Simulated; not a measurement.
## Slab bands of 1T-PtSe2, 3 layers

Aim: the slab bands of 1T-PtSe2, 3 layers, with their weight on the outer layers.

Calculated with an electronic-structure code; plane-wave DFT, PBE-D3(BJ), built-in PAW, in the first sound run; inputs show where later runs differ.

### Step 1. The starting structure

The cell holds 9 atoms: 6 Se and 3 Pt. Its edges and angles: a = 3.750 Å, b = 3.750 Å, c = 57.003 Å, α = 90.0°, β = 90.0°, γ = 120.0°. Vacuum lies along c.

### Step 2. Relaxing the slab

The starting cell is a guess, so the in-plane lattice and the atoms are relaxed first, with the slab cut off from its images along the normal.

input.yaml reads:

```yaml
crystal:
  lattice:
    - [3.75, 0.0, 0.0]
    - [-1.875, 3.2475952642, 0.0]
    - [0.0, 0.0, 57.0031533873]
  atoms:
    - { symbol: Se, position: [0.6666666667, 0.3333333333, 0.3859435609] }
    - { symbol: Pt, position: [0.0, 0.0, 0.4058347218] }
    - { symbol: Se, position: [0.3333333333, 0.6666666667, 0.4257258827] }
    - { symbol: Se, position: [0.6666666667, 0.3333333333, 0.480108839] }
    - { symbol: Pt, position: [0.0, 0.0, 0.5] }
    - { symbol: Se, position: [0.3333333333, 0.6666666667, 0.519891161] }
    - { symbol: Se, position: [0.6666666667, 0.3333333333, 0.5742741173] }
    - { symbol: Pt, position: [0.0, 0.0, 0.5941652782] }
    - { symbol: Se, position: [0.3333333333, 0.6666666667, 0.6140564391] }
  periodic: [true, true, false]
kpoints:
  mp_grid: { grid: [12, 12, 1] }
hamiltonian:
  xc: pbe
  dispersion: d3bj
scf:
  occupations: { method: fermi_dirac, width: 0.1 }
  convergence: { dr2_threshold: 1.0e-09 }
relax:
  f_tol: 0.01
  max_steps: 60
  cell: {}
output:
  write_potential: true
  write_density: true
  volumetric_format: npy
```

The run is started by

```
> dft run input.yaml --threads 4 --pin off --max-ram 6144MiB --backend cpu --events-out ev --progress --plain --runs-dir out
```

Numbers of over 12 decimals in the logs are rounded to 6 here.

The log of the run:

```text
Warning: relax.cell: scf.convergence.dr2_threshold = 1e-9 eV is looser than the 1.70085683183e-10 eV advised for a relaxation that steers and ends on the stress (1e-10 eV for each atom of the cell: 9, times the square of relax.cell.stress_2d_tol = 0.05 N/m over 23.0 Å (the atoms' height at the walk's start and 5 Å past either face), 2.174e-2 GPa, over a crystal's default 0.05). What an SCF threshold leaves in a stress goes as its square root, and in the free energy as the threshold itself, and one threshold admits the most on a small cell: [figures from the program's tests cut] Set scf.convergence.dr2_threshold to 1.70085683183e-10 eV or tighter. [rest of the remark cut]
Engine: dft, aarch64-unknown-linux-gnu
Pseudopotentials: kind: paw
Pseudopotential: Se, paw, valence charge 16, recommended cutoff 420 eV (normal), Se.paw
Pseudopotential: Pt, paw, valence charge 18, recommended cutoff 420 eV (normal), Pt.paw
Functional definition: PBE
  parameter kappa = 0.804
  parameter beta = 0.066725
  exchange = pbe_x(kappa = kappa, mu = beta*pi^2/3)
  correlation = pbe_c(beta = beta)
Crystal: 9 atoms, lattice volume = 694.212 Å³
Basis set: ecut = 420 eV, 13679 PW (Γ), exchange–correlation on 54×54×768 points (8 copies of the dense FFT grid, shifted against one another)
Bands: 90, of which v1, the nominal top of the filled ones, is band 75 counted from 1 (74 counted from 0)
Symmetry: 12 space group operations
Space group: P-3m1 (ITA 164), of the structure as read, at distance tolerance 8.9e-5 Å
k-points: 19 of 144
Non-local potential: Se, projectors of the file, l = 0: 2, l = 1: 2, l = 2: 3, l = 3: 1
Non-local potential: Pt, projectors of the file, l = 0: 3, l = 1: 2, l = 2: 2, l = 3: 1
PAW form: soft (Blöchl's): semilocal exchange-correlation on the pseudo side does not see the compensation charge
PAW one-centre angular grid: Se, 590 points (default); XC on 64 Gauss nodes
PAW one-centre angular grid: Pt, 590 points (default); XC on 64 Gauss nodes
Initial density: superposition of atomic densities (neutral atoms: chi_scale 0, normalization atom), corrected by the library's trained network
Initial wavefunctions: pseudopotential atomic-orbital guess
Functional: x = pbe(κ = 0.804, μ = 0.219515), c = pbe(β = 0.066725)
SCF iter   1: F=—  HF=-70389.510416 eV  |F-HF|=—  |Δ(HF+E_count)|=         —  Δρ=1.75e-3  dr2=4.68e-2  ethr=1.77e-3  ⟨swp⟩=12.1  Hψ=9240  notcnv=0  defer=39
preconditioner: auto → LDOS  [insulator: Δε(μ)=0.510 eV  Ē_g=10.101 eV  σ=0.100 eV  W_gap=0.85  n_scr=128 (ndim 8)  ℏωp=11.4 eV  f_vac=0.715  D(μ)=0.32/eV (n_scr^D=4)  ε∞_Penn≈2.3  β→1.0]
SCF iter   2: F=—  HF=-70389.523770 eV  |F-HF|=—  |Δ(HF+E_count)|=   1.34e-2  Δρ=2.37e-3  dr2=3.71e-1  ethr=3.12e-5  ⟨swp⟩=4.3  Hψ=5127  notcnv=0  defer=54
SCF iter   3: F=—  HF=-70389.496176 eV  |F-HF|=—  |Δ(HF+E_count)|=   2.76e-2  Δρ=1.59e-3  dr2=1.60e-1  ethr=3.12e-5  ⟨swp⟩=4.2  Hψ=3490  notcnv=0  defer=56
SCF iter   4: F=—  HF=-70389.480019 eV  |F-HF|=—  |Δ(HF+E_count)|=   1.62e-2  Δρ=4.02e-4  dr2=8.56e-3  ethr=3.12e-5  ⟨swp⟩=2.8  Hψ=2575  notcnv=0  defer=52
SCF iter   5: F=—  HF=-70389.479139 eV  |F-HF|=—  |Δ(HF+E_count)|=   8.79e-4  Δρ=1.96e-4  dr2=8.28e-4  ethr=5.71e-6  ⟨swp⟩=2.6  Hψ=2389  notcnv=0  defer=52
SCF iter   6: F=—  HF=-70389.479025 eV  |F-HF|=—  |Δ(HF+E_count)|=   1.14e-4  Δρ=3.04e-5  dr2=7.56e-6  ethr=5.52e-7  ⟨swp⟩=3.0  Hψ=2667  notcnv=0  defer=52
SCF iter   7: F=—  HF=-70389.479445 eV  |F-HF|=—  |Δ(HF+E_count)|=   4.20e-4  Δρ=1.06e-5  dr2=8.06e-7  ethr=5.04e-9  ⟨swp⟩=3.8  Hψ=3908  notcnv=0  defer=51
SCF iter   8: F=—  HF=-70389.479447 eV  |F-HF|=—  |Δ(HF+E_count)|=   2.09e-6  Δρ=3.80e-6  dr2=1.70e-7  ethr=5.38e-10  ⟨swp⟩=3.2  Hψ=3139  notcnv=0  defer=52
SCF iter   9: F=—  HF=-70389.479448 eV  |F-HF|=—  |Δ(HF+E_count)|=   1.27e-7  Δρ=2.12e-6  dr2=5.98e-8  ethr=1.13e-10  ⟨swp⟩=3.1  Hψ=3596  notcnv=0  defer=52
SCF iter  10: F=—  HF=-70389.479448 eV  |F-HF|=—  |Δ(HF+E_count)|=   3.09e-9  Δρ=4.25e-7  dr2=1.02e-9  ethr=3.99e-11  ⟨swp⟩=3.4  Hψ=2950  notcnv=0  defer=52
SCF iter  11: F=-70389.479448 eV  HF=-70389.479448 eV  |F-HF|=2.46e-9  |Δ(HF+E_count)|=   5.02e-9  Δρ=2.08e-7  dr2=3.17e-10  ethr=1.00e-12  ⟨swp⟩=12.1  Hψ=12377  notcnv=0
SCF 1 converged in 11 iterations: F = -70389.479448 eV  dr2 = 3.17e-10
  greatest PAW one-centre occupation: 1.000 electrons in one spin orbital (limit 2), on the Pt atom at site 4 (counted from 0), in its partial waves of l = 0
relax step   1: F+E_penalty+E_count = -70389.47944761 eV  Δ(F+E_penalty+E_count) = +0.000e0 eV  max|allowed force component| = 2.170e0 eV/Å  Δτ_max = 0.0000 Å  P = +16.308 N/m  Ω = 694.212 Å³  fix = [c, alpha, beta]  reactions: c +0.000 N/m  (11 SCF iters, accepted)
Crystal: 9 atoms, lattice volume = 698.708 Å³
Basis set: ecut = 420 eV, 13739 PW (Γ), exchange–correlation on 54×54×768 points (8 copies of the dense FFT grid, shifted against one another)
Initial density: handed on by an earlier stage of this run
Initial wavefunctions: those handed on with the density
iter 1 solved again at ethr=1.32e-4 eV; its pass at ethr=3.10e-3 eV (dr2=1.98e-1 eV) is discarded
SCF iter   1: F=—  HF=-70390.558490 eV  |F-HF|=—  |Δ(HF+E_count)|=         —  Δρ=6.69e-3  dr2=1.99e-1  ethr=1.32e-4  ⟨swp⟩=3.6  Hψ=8782  notcnv=0  defer=1
preconditioner: auto → LDOS  [metal: Δε(μ)=0.150 eV  Ē_g=9.492 eV  σ=0.100 eV  W_gap=0.35  n_scr=128 (ndim 8)  ℏωp=11.4 eV  f_vac=0.709  D(μ)=1.09/eV (n_scr^D=8)  β→1.0]
SCF iter   2: F=—  HF=-70390.599163 eV  |F-HF|=—  |Δ(HF+E_count)|=   4.07e-2  Δρ=4.53e-3  dr2=3.64e-1  ethr=1.32e-4  ⟨swp⟩=4.3  Hψ=4194  notcnv=0  defer=3
SCF iter   3: F=—  HF=-70390.542953 eV  |F-HF|=—  |Δ(HF+E_count)|=   5.62e-2  Δρ=2.39e-3  dr2=9.87e-2  ethr=1.32e-4  ⟨swp⟩=3.6  Hψ=4049  notcnv=0  defer=45
SCF iter   4: F=—  HF=-70390.529572 eV  |F-HF|=—  |Δ(HF+E_count)|=   1.34e-2  Δρ=4.83e-4  dr2=4.71e-3  ethr=6.58e-5  ⟨swp⟩=2.6  Hψ=2330  notcnv=0  defer=47
SCF iter   5: F=—  HF=-70390.528070 eV  |F-HF|=—  |Δ(HF+E_count)|=   1.50e-3  Δρ=1.70e-4  dr2=1.26e-3  ethr=3.14e-6  ⟨swp⟩=3.0  Hψ=2761  notcnv=0  defer=47
SCF iter   6: F=—  HF=-70390.527979 eV  |F-HF|=—  |Δ(HF+E_count)|=   9.09e-5  Δρ=7.81e-5  dr2=6.67e-5  ethr=8.39e-7  ⟨swp⟩=2.5  Hψ=2341  notcnv=0  defer=47
SCF iter   7: F=—  HF=-70390.527887 eV  |F-HF|=—  |Δ(HF+E_count)|=   9.13e-5  Δρ=2.32e-5  dr2=5.83e-6  ethr=4.45e-8  ⟨swp⟩=3.2  Hψ=2921  notcnv=0  defer=47
SCF iter   8: F=—  HF=-70390.528249 eV  |F-HF|=—  |Δ(HF+E_count)|=   3.62e-4  Δρ=7.46e-6  dr2=4.54e-7  ethr=3.89e-9  ⟨swp⟩=3.0  Hψ=2773  notcnv=0  defer=49
[...]
relax step   5: F+E_penalty+E_count = -70390.66471104 eV  Δ(F+E_penalty+E_count) = -6.072e-3 eV  max|allowed force component| = 2.215e-2 eV/Å  Δτ_max = 0.1234 Å  P = +0.441 N/m  Ω = 692.877 Å³  energy of the carried Pulay correction = +7.946e-5 eV  fix = [c, alpha, beta]  reactions: c +0.000 N/m  (10 SCF iters, accepted)
[...]
relax step   6: F+E_penalty+E_count = -70390.66558243 eV  Δ(F+E_penalty+E_count) = -8.714e-4 eV  max|allowed force component| = 7.436e-3 eV/Å  Δτ_max = 0.0207 Å  P = +0.053 N/m  Ω = 693.697 Å³  energy of the carried Pulay correction = +3.065e-5 eV  fix = [c, alpha, beta]  reactions: c +0.000 N/m  (9 SCF iters, accepted)
[...]
relax step   7: F+E_penalty+E_count = -70390.66561343 eV  Δ(F+E_penalty+E_count) = -3.100e-5 eV  max|allowed force component| = 1.152e-2 eV/Å  Δτ_max = 0.0086 Å  P = -0.081 N/m  Ω = 693.687 Å³  energy of the carried Pulay correction = +3.121e-5 eV  fix = [c, alpha, beta]  reactions: c -0.000 N/m  (8 SCF iters, accepted)
[...]
relax step   8: F+E_penalty+E_count = -70390.66563784 eV  Δ(F+E_penalty+E_count) = -2.441e-5 eV  max|allowed force component| = 5.187e-4 eV/Å  Δτ_max = 0.0009 Å  P = -0.004 N/m  Ω = 693.599 Å³  energy of the carried Pulay correction = +3.648e-5 eV  fix = [c, alpha, beta]  reactions: c -0.000 N/m  (6 SCF iters, accepted)
Initial wavefunctions: pseudopotential atomic-orbital guess (no wavefunctions were taken with the density)
iter 1 solved again at ethr=7.14e-7 eV; its pass at ethr=3.10e-3 eV (dr2=1.07e-3 eV) is discarded
SCF iter   1: F=—  HF=-70390.665257 eV  |F-HF|=—  |Δ(HF+E_count)|=         —  Δρ=2.32e-6  dr2=3.05e-8  ethr=7.14e-7  ⟨swp⟩=6.1  Hψ=15887  notcnv=0
eigensolver tolerance schedule: the retry pair's looser diagonalisation over-reported the residual by 35087.52 of it (diagonalisation noise at an unbounded share of the residual, at the tolerance the schedule requests for it); recorded, not acted on — ethr = c·dr2/N_el stays at c = 1.0e-1
preconditioner: auto → LDOS  [insulator: Δε(μ)=0.245 eV  Ē_g=9.681 eV  σ=0.100 eV  W_gap=0.54  n_scr=128 (ndim 8)  ℏωp=11.5 eV  f_vac=0.726  D(μ)=1.50/eV (n_scr^D=10)  ε∞_Penn≈2.4  β→1.0]
SCF iter   2: F=—  HF=-70390.665601 eV  |F-HF|=—  |Δ(HF+E_count)|=   3.45e-4  Δρ=4.28e-6  dr2=1.59e-7  ethr=2.04e-11  ⟨swp⟩=6.5  Hψ=6644  notcnv=0
SCF iter   3: F=—  HF=-70390.665601 eV  |F-HF|=—  |Δ(HF+E_count)|=   5.63e-9  Δρ=1.36e-6  dr2=1.07e-8  ethr=2.04e-11  ⟨swp⟩=3.0  Hψ=3680  notcnv=0
SCF iter   4: F=—  HF=-70390.665601 eV  |F-HF|=—  |Δ(HF+E_count)|=  7.57e-10  Δρ=8.15e-7  dr2=5.27e-9  ethr=7.11e-12  ⟨swp⟩=2.1  Hψ=2427  notcnv=0
SCF iter   5: F=—  HF=-70390.665601 eV  |F-HF|=—  |Δ(HF+E_count)|=  5.97e-10  Δρ=4.04e-7  dr2=1.41e-9  ethr=3.51e-12  ⟨swp⟩=2.2  Hψ=2375  notcnv=0
SCF iter   6: F=-70390.665601 eV  HF=-70390.665601 eV  |F-HF|=1.16e-9  |Δ(HF+E_count)|=  4.07e-10  Δρ=6.91e-8  dr2=4.13e-11  ethr=1.00e-12  ⟨swp⟩=19.8  Hψ=13984  notcnv=0
the search or the solves at the SCF's close seem to have found levels that the self-consistency loop had missed (the run counts 1). By its estimate they hold under 1e-12 electrons; where the run keeps them, the occupations were computed again with them
SCF 9 converged in 6 iterations: F = -70390.665601 eV  dr2 = 4.13e-11
relax step   9: F+E_penalty+E_count = -70390.66560131 eV  Δ(F+E_penalty+E_count) = +3.653e-5 eV  max|allowed force component| = 5.254e-4 eV/Å  Δτ_max = 0.0000 Å  P = -0.009 N/m  Ω = 693.599 Å³  fix = [c, alpha, beta]  reactions: c -0.000 N/m  stress off target by 9.07e-3 N/m on what of the cell is left free  SCF on the basis re-selected at this cell (its energy is not comparable with the rows above)  (6 SCF iters)
basis re-selected at this cell: Δ(F+E_penalty+E_count) = +3.653e-5 eV, ΔP = -0.005 N/m vs the last step (what re-selecting the basis moved, of the pressure what is left beyond the Pulay correction that the steps carried, after the strain that the cell walked since its last selection, with what the two solves' SCF thresholds leave and, on support functions, any second-order correction that the steps lacked; it is no m [...]
WARN: The output density's exchange-correlation potential varies sharply where the density is thin. Do not read a vacuum level from v_tot or v_xc, or from such a field of the output density. On a cell that repeats whose density bears no net charge and no dipole along the vacuum's axis use v_es (v_loc + v_h of the components); under efield.dipole_correction with no amplitude use v_es + v_field, which holds any externa [...]
SCF converged after 6 iterations
Free energy (F): -70390.665601 eV
Harris-Foulkes:  -70390.665601 eV  (|F-HF|=1.16e-9)
Internal energy: -70390.609799 eV  (E = F + TS)
E sigma→0 (E₀):  -70390.637700 eV
Entropy (-TS):   -0.055802 eV (-6.200 meV/atom)
Fermi energy:    -4.767754 eV
--- Per-component energies (eV) ---
  E_band       = -5564.463489
  E_kinetic    = 2622.344723
  E_local      = -1603312.052873  (includes V_loc(G=0)·N_el)
  E_nonlocal   = -2970.947487
  E_hartree    = 799577.653730
  E_xc         = -1411.098983
  E_vxc        = -1498.452371  (∫ρ·V_xc dr)
  E_paw        = -39834.083537  (= ΣΔE_a)
  E_vpaw       = 439.337879  (= ΣTr[D̂ρ^β])
  E_aug_tail   = -0.002992  (compensation charges beyond the density's cutoff)
  E_ewald      = 774941.349131
  E_disp       = -3.771512  (pairwise vdW)
  E_smearing   = -0.055802  (= −TS)
  E_closure    = 0.000000  (closes the sum)
  Σ components = -70390.665601   (vs F -70390.665601, Δ=0.00e0)
--- Forces (eV/Å), atoms counted from 1 ---
  atom   1  Se     0.00000000    -0.00000000    -0.00050562
  atom   2  Pt    -0.00000000     0.00000000     0.00052543
  atom   3  Se     0.00000000     0.00000000     0.00003214
  atom   4  Se    -0.00000000    -0.00000000    -0.00014529
  atom   5  Pt    -0.00000000     0.00000000     0.00000000
  atom   6  Se     0.00000000     0.00000000     0.00014529
  atom   7  Se    -0.00000000    -0.00000000    -0.00003214
  atom   8  Pt     0.00000000    -0.00000000    -0.00052543
  atom   9  Se    -0.00000000     0.00000000     0.00050562
  max |Σ_I F_I| component: 1.73e-18 eV/Å
--- 2D stress c σ (N/m, compression-positive) ---
       -0.009072       0.000000       0.000000
       -0.000000      -0.009072      -0.000000
        0.000000      -0.000000      -0.000000
  P = ½ c Tr σ = -0.0091 N/m
--- Band table (eV; the first three rows and the last of 19) ---
  k-point 0: bands = [... 71 lower, -5.7549, -5.7549, -5.7158, -4.6382, -3.3853, -3.3853, -2.9015, -2.9015, ... 11 higher]
  k-point 1: bands = [... 71 lower, -5.8850, -5.7396, -5.1669, -4.6674, -3.6197, -3.5205, -3.3611, -3.0283, ... 11 higher]
  k-point 2: bands = [... 71 lower, -6.0044, -5.7756, -5.4685, -4.9127, -3.9623, -3.9189, -3.7534, -3.3752, ... 11 higher]
  k-point 18: bands = [... 71 lower, -6.8396, -6.8396, -6.5189, -6.5189, -4.5591, -4.5591, -3.7671, -3.7671, ... 11 higher]
  the weakly bound empty levels are not read free of the cell's end (no_gap_told)
--- Relaxed structure (8 steps of the walk, 8 accepted, 1 SCFs on fresh bases) ---
  F+E_penalty+E_count = -70390.66560131 eV   max|allowed force component| = 5.254e-4 eV/Å   (the final SCF, on the basis selected at the relaxed cell)
  cell:  # Å, volume = 693.5987 Å³
    - [3.748343, 0.0, 0]
    - [-1.874172, 3.246161, 0]
    - [0, 0, 57.0031533873]
  atoms:
    - { symbol: Se, position: [0.666667, 0.333333, 0.391273] }
    - { symbol: Pt, position: [1.6582725607895874e-17, 0, 0.414344] }
    - { symbol: Se, position: [0.333333, 0.666667, 0.436815] }
    - { symbol: Se, position: [0.666667, 0.333333, 0.477328] }
    - { symbol: Pt, position: [0, 0, 0.5] }
    - { symbol: Se, position: [0.333333, 0.666667, 0.522672] }
    - { symbol: Se, position: [0.666667, 0.333333, 0.563185] }
    - { symbol: Pt, position: [-1.6582725607895877e-17, 0, 0.585656] }
    - { symbol: Se, position: [0.333333, 0.666667, 0.608727] }
```

The job ended after 3.2 min (4 threads of Arm Neoverse V1, shared host; peak memory 2.2 GiB; 13 min of CPU time).

Relaxation path:

```tsv
step	energy less that of the first step (eV)	largest force component (eV/Å)	volume (Å³)
1	0.0000	2.1700	694.21
2	-1.0488	0.2279	698.71
3	-1.1447	0.1346	685.03
4	-1.1792	0.0580	686.60
5	-1.1853	0.0221	692.88
6	-1.1861	0.0074	693.70
7	-1.1862	0.0115	693.69
8	-1.1862	0.0005	693.60
9*	-1.1862	0.0005	693.60
```

Relaxation steps marked * repeat the geometry before them on a plane-wave basis chosen anew for their cell, so energy and pressure can jump there.

Forces are held to the 12 operations that the run works with; a distortion that breaks them can't arise in this run.

```tsv
cell as run	before	after	change
a (Å)	3.750	3.748	-0.0 %
b (Å)	3.750	3.748	-0.0 %
```

The atoms that moved most (Å, along periodic axes as changes of fractional coordinates times the final cell, across vacuum about the mean position):

```tsv
atom	dx	dy	dz	length
Se3	0.000	0.000	0.632	0.632
Se7	0.000	0.000	-0.632	0.632
Pt2	0.000	0.000	0.485	0.485
Pt8	0.000	0.000	-0.485	0.485
Se9	0.000	0.000	-0.304	0.304
Se1	0.000	0.000	0.304	0.304
Se6	0.000	0.000	0.159	0.159
Se4	0.000	0.000	-0.159	0.159
```

This step gave:

* energy at zero smearing: -70390.6377 eV

The lattice constant a goes from 3.750 to 3.748 Å.

[end of part 1 of 3]

[Logs are printed without paths, hosts, clocks, repeated set-up lines and the standing remarks that a program may print on its own settings, such as how far it seeks lower states.]

[Hosts, paths, dates, database ids (printed as entryN), source tags and the programs' standing remarks are cut or masked in the printed files.]

[Maps of the electrostatic potential energy from the program leave out the sawtooth potential of an applied field or a dipole correction, so their vacuum need not be flat; planar profiles and work functions include it.]
